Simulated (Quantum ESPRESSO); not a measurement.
# In2Te2, 1 layer: a series in the field along the normal, part 2 of 4

Aim: how the results for In2Te2, 1 layer change with the field along the normal.

Quantum ESPRESSO 7.5; plane-wave DFT, PBE, GBRV ultrasoft pseudopotentials.

So far. Step 2 (Relaxing cell and ions of the reference):  The last row is no step: it is a fresh SCF in the final cell with a new plane-wave basis, +1 meV from the row before.

## Step 3: SCF with pw.x, 0 V/Å

The self-consistent run of this member.

Level of this step: plane-wave DFT, PBE, GBRV ultrasoft pseudopotentials (Quantum ESPRESSO 7.5).

m0.scf.in reads:

```
&control
  prefix = 'm0.scf'
  outdir = './out'
  pseudo_dir = './pseudo'
  calculation = 'scf'
  tprnfor = .true.
  tefield = .true.
  dipfield = .true.
/
&system
  ibrav = 0
  nat = 4
  ntyp = 2
  ecutwfc = 40
  ecutrho = 200
  occupations = 'smearing'
  smearing = 'fd'
  degauss = 0.002
  edir = 3
  emaxpos = 0.97
  eopreg = 0.04
  eamp = 0.0
  nbnd = 25
/
&electrons
  conv_thr = 1e-09
  mixing_beta = 0.4
  electron_maxstep = 120
  mixing_mode = 'plain'
/
ATOMIC_SPECIES
  Te  127.6000  te_pbe_v1.uspp.F.UPF
  In  114.8180  in_pbe_v1.4.uspp.F.UPF
CELL_PARAMETERS angstrom
  4.31414513400000 0.00000000000000 0.00000000000000
  -2.15707256700000 3.73615928200000 0.00000000000000
  0.00000000000000 0.00000000000000 22.29933350300000
ATOMIC_POSITIONS crystal
  Te  0.333333333300 0.666666666700 0.374384776300
  In  0.000000000000 0.000000000000 0.437494198400
  In  0.000000000000 0.000000000000 0.562505801600
  Te  0.333333333300 0.666666666700 0.625615223700
K_POINTS automatic
  6 6 1 0 0 0
```

Launch:

```
OMP_NUM_THREADS=1 mpirun -n 4 pw.x -nk 2 -in m0.scf.in > m0.scf.out
```

The program printed:

```text
[banner, memory and clock lines left out]
Program PWSCF v.7.5 starts
[citation notice left out]

[...]
bravais-lattice index     =            0
     lattice parameter (alat)  =       8.1526  a.u.
     unit-cell volume          =    2425.5410 (a.u.)^3
     number of atoms/cell      =            4
     number of atomic types    =            2
     number of electrons       =        38.00
     number of Kohn-Sham states=           25
     kinetic-energy cutoff     =      40.0000  Ry
     charge density cutoff     =     200.0000  Ry
     scf convergence threshold =      1.0E-09
     mixing beta               =       0.4000
     number of iterations used =            8  plain     mixing
     Exchange-correlation=  SLA  PW   PBX  PBC
                           (   1   4   3   4   0   0   0)

[...]
PseudoPot. # 1 for Te read from file:
     ./pseudo/te_pbe_v1.uspp.F.UPF
     Pseudo is Ultrasoft + core correction, Zval =  6.0
     Generated by new atomic code, or converted to UPF format
     Using radial grid of  891 points,  5 beta functions with:
                l(1) =   0
                l(2) =   0
                l(3) =   1
                l(4) =   1
                l(5) =   2
     Q(r) pseudized with  6 coefficients,  rinner =    1.800   1.800   1.800
                                                       1.800   1.800

     PseudoPot. # 2 for In read from file:
     ./pseudo/in_pbe_v1.4.uspp.F.UPF
     Pseudo is Ultrasoft + core correction, Zval = 13.0
     Generated by new atomic code, or converted to UPF format
     Using radial grid of  889 points,  6 beta functions with:
                l(1) =   0
                l(2) =   0
                l(3) =   1
                l(4) =   1
                l(5) =   2
                l(6) =   2
     Q(r) pseudized with  6 coefficients,  rinner =    1.400   1.400   1.400
                                                       1.400   1.400

     atomic species   valence    mass     pseudopotential
     Te                6.00   127.60000     Te( 1.00)
     In               13.00   114.81800     In( 1.00)

     No symmetry found

[...]
number of k points=    20  Fermi-Dirac smearing, width (Ry)=  0.0020
[...]
Dense  grid:   115977 G-vectors     FFT dimensions: (  40,  40, 192)

     Smooth grid:    83125 G-vectors     FFT dimensions: (  36,  36, 180)

     Initial potential from superposition of free atoms

     starting charge      34.9996, renormalised to      38.0000

     negative rho (up, down):  3.452E-04 0.000E+00

     Adding external electric field

     Computed dipole along edir(3) :
        Dipole                0.0000 Ry au,          0.0000 Debye
        Dipole field          0.0000 Ry au,

        Potential amp.       -0.0000 Ry
        Total length         40.4540 bohr

     Starting wfcs are   26 randomized atomic wfcs

     per-process dynamical memory:    62.9 Mb

     Self-consistent Calculation

     iteration #  1     ecut=    40.00 Ry     beta= 0.40
     Davidson diagonalization with overlap
     ethr =  1.00E-02,  avg # of iterations =  3.9

     negative rho (up, down):  1.990E-04 0.000E+00

     Adding external electric field

     Computed dipole along edir(3) :
        Dipole                0.0004 Ry au,          0.0010 Debye
        Dipole field          0.0000 Ry au,

        Potential amp.       -0.0002 Ry
        Total length         40.4540 bohr

     total energy              =    -319.16638678 Ry
     estimated scf accuracy    <       4.11980994 Ry

     iteration #  2     ecut=    40.00 Ry     beta= 0.40
[...]
negative rho (up, down):  1.517E-04 0.000E+00

[...]
Dipole               -0.0002 Ry au,         -0.0006 Debye
[...]
total energy              =    -319.99417271 Ry
     estimated scf accuracy    <       0.16462545 Ry

     iteration #  3     ecut=    40.00 Ry     beta= 0.40
[...]
negative rho (up, down):  1.753E-04 0.000E+00

[...]
Dipole                0.0005 Ry au,          0.0014 Debye
[...]
total energy              =    -320.03132186 Ry
     estimated scf accuracy    <       0.13414200 Ry

     iteration #  4     ecut=    40.00 Ry     beta= 0.40
[...]
negative rho (up, down):  2.175E-04 0.000E+00

[...]
Dipole               -0.0036 Ry au,         -0.0092 Debye
[...]
total energy              =    -320.04741958 Ry
     estimated scf accuracy    <       0.00777870 Ry

     iteration #  5     ecut=    40.00 Ry     beta= 0.40
[...]
c_bands:  1 eigenvalues not converged
[...]
negative rho (up, down):  1.640E-04 0.000E+00

[...]
Dipole                0.0134 Ry au,          0.0340 Debye
[...]
total energy              =    -320.04810910 Ry
     estimated scf accuracy    <       0.00013710 Ry

     iteration #  6     ecut=    40.00 Ry     beta= 0.40
[...]
negative rho (up, down):  1.320E-04 0.000E+00

[...]
Dipole               -0.0026 Ry au,         -0.0065 Debye
[...]
total energy              =    -320.04818042 Ry
     estimated scf accuracy    <       0.00033608 Ry

[...]
iteration #  9     ecut=    40.00 Ry     beta= 0.40
[...]
negative rho (up, down):  1.155E-04 0.000E+00

[...]
Dipole                0.0001 Ry au,          0.0001 Debye
[...]
total energy              =    -320.04821681 Ry
     estimated scf accuracy    <       0.00000039 Ry

     iteration # 10     ecut=    40.00 Ry     beta= 0.40
[...]
negative rho (up, down):  1.144E-04 0.000E+00

[...]
Dipole               -0.0000 Ry au,         -0.0000 Debye
[...]
total energy              =    -320.04821687 Ry
     estimated scf accuracy    <       0.00000001 Ry

     iteration # 11     ecut=    40.00 Ry     beta= 0.40
[...]
negative rho (up, down):  1.139E-04 0.000E+00

[...]
Dipole               -0.0000 Ry au,         -0.0000 Debye
[...]
total energy              =    -320.04821689 Ry
     estimated scf accuracy    <          3.9E-09 Ry

     iteration # 12     ecut=    40.00 Ry     beta= 0.40
[...]
negative rho (up, down):  1.135E-04 0.000E+00

[...]
Dipole                0.0000 Ry au,          0.0001 Debye
[...]
End of self-consistent calculation

          k = 0.0000 0.0000 0.0000 ( 10399 PWs)   bands (ev):

   -15.4623 -15.2866 -15.2866 -15.2003 -15.2003 -15.1870 -15.1870 -15.0344
   -15.0344 -14.9224 -12.2400 -12.1178  -6.3613  -4.1790  -1.5268  -1.5268
    -1.4144  -1.4144  -1.3137   0.3371   1.2122   2.6627   2.6627   3.8497
     3.8497

          k = 0.0000 0.1925 0.0000 ( 10344 PWs)   bands (ev):

   -15.4578 -15.3105 -15.2868 -15.2051 -15.2042 -15.1908 -15.1768 -15.0478
   -15.0358 -14.9091 -12.0277 -11.9129  -6.3005  -4.3294  -2.7809  -2.5201
    -1.8691  -1.7158  -1.2824   1.1277   1.5511   2.6739   2.9807   3.2417
     3.9450

[...]
the Fermi energy is    -0.5423 ev

!    total energy              =    -320.04821688 Ry
     estimated scf accuracy    <          1.9E-10 Ry
     smearing contrib. (-TS)   =      -0.00000000 Ry
     internal energy E=F+TS    =    -320.04821688 Ry

     The total energy is F=E-TS. E is the sum of the following terms:
     one-electron contribution =   -1163.62751398 Ry
     hartree contribution      =     596.18807067 Ry
     xc contribution           =    -104.41587463 Ry
     ewald contribution        =     351.80710105 Ry
     electric field correction =       0.00000000 Ry

     convergence has been achieved in  12 iterations

     negative rho (up, down):  1.135E-04 0.000E+00

     Forces acting on atoms (cartesian axes, Ry/au):

     atom    1 type  1   force =     0.00000003    0.00000029   -0.00332672
     atom    2 type  2   force =    -0.00000009   -0.00000006   -0.00210578
     atom    3 type  2   force =     0.00000007   -0.00000045    0.00211245
     atom    4 type  1   force =     0.00000000    0.00000022    0.00332005

     Total force =     0.005567     Total SCF correction =     0.000063

[...]
```

Run time: 21 s. Hardware: 4 MPI ranks of AMD EPYC 9B45 (Zen 5), shared host; peak memory 0.45 GiB; 83 s of CPU time.

Numbers from this step:

```
free energy                          : -4354.4778 eV
Fermi energy                         : -0.5423 eV
dipole along the normal              : 2.08e-5 e·Å
valence top, on the run's zero       : -1.282 eV
conduction bottom, on the run's zero : 0.3371 eV
gap by band count                    : 1.620 eV
```

## Step 4: Electrostatic potential, 0 V/Å

plot_num = 11 writes the bare and Hartree potential, from which vacuum levels or, in a crystal, the mean potential are read.

m0.pot.in reads:

```
&inputpp
  prefix = 'm0.scf'
  outdir = './out'
  filplot = 'm0.pot.dat'
  plot_num = 11
/
```

Launch:

```
OMP_NUM_THREADS=1 mpirun -n 4 pp.x -in m0.pot.in > m0.pot.out
```

The program printed:

```text
[banner, memory and clock lines left out]
Program POST-PROC v.7.5 starts

          URL

     ./out/m0.scf.save/

     IMPORTANT: XC functional enforced from input :
     Exchange-correlation= PBE
                           (   1   4   3   4   0   0   0)
     Any further DFT definition will be discarded
     Please, verify this is what you really want

     negative rho (up, down):  1.135E-04 0.000E+00

     Adding external electric field

     Computed dipole along edir(3) :
        Dipole                0.0000 Ry au,          0.0001 Debye
        Dipole field          0.0000 Ry au,

        Potential amp.       -0.0000 Ry
        Total length         40.4540 bohr

     Calling punch_plot, plot_num =  11

     Adding external electric field

     Computed dipole along edir(3) :
        Dipole                0.0000 Ry au,          0.0001 Debye
        Dipole field          0.0000 Ry au,

        Potential amp.       -0.0000 Ry
        Total length         40.4540 bohr

     Writing data to file  m0.pot.dat
     Message from routine chdens:
     namelist plot not found or invalid, exiting
```

The job ended after 1.4 s (4 MPI ranks; peak memory 0.13 GiB; 4.9 s of CPU time).

This step gave:

| Item | Value |
| --- | --- |
| slope of the potential above | 8.63e-5 eV/Å |
| upper vacuum line continued to the top atoms, over the valence top | 5.473 eV |
| slope of the potential below | -6.70e-5 eV/Å |
| lower vacuum line continued to the bottom atoms, over the valence top | 5.473 eV |
| vacuum level at the upper face over the valence top of the mesh | 5.473 eV |
| vacuum level at the lower face over the valence top of the mesh | 5.473 eV |

The potential energy, planar mean oscillates, so the rows of the table below give means over windows of 1 Å about each position, cut where the curve ends. Its maxima inside the range that stand out by 2 % of the span (Å: eV): 8.4: 15.9, 11.1: 3.16, 13.9: 15.9. Its minima: 7.4: 2.66, 9.6: -7.71, 12.7: -7.71, 14.9: 2.66.

Electrostatic potential energy of an electron, with the sawtooth; zero at the highest filled level of the SCF mesh. Potential energy, planar mean against z; means over each step:

| z (Å) | potential energy, planar mean (eV) |
| --- | --- |
| 0 | 5.47 |
| 1 | 5.47 |
| 2 | 5.47 |
| 3 | 5.47 |
| 4 | 5.47 |
| 5 | 5.47 |
| 6 | 5.38 |
| 7 | 4.16 |
| 8 | 11.0 |
| 9 | 1.90 |
| 10 | -5.51 |
| 11 | 2.26 |
| 12 | -2.98 |
| 13 | -3.78 |
| 14 | 12.9 |
| 15 | 4.14 |
| 16 | 5.26 |
| 17 | 5.46 |
| 18 | 5.47 |
| 19 | 5.47 |
| 20 | 5.47 |
| 21 | 5.47 |
| 22 | 5.47 |

(Continued in part 3 of 4.)

[Logs are printed without paths, hosts, clocks, repeated set-up lines and the standing remarks that a program may print on its own settings, such as how far it seeks lower states.]

[Hosts, paths, dates, database ids (printed as entryN), source tags and the programs' standing remarks are cut or masked in the printed files.]

[Maps of the electrostatic potential energy from the unnamed code leave out the sawtooth potential of an applied field or a dipole correction, so their vacuum need not be flat; planar profiles and work functions include it.]
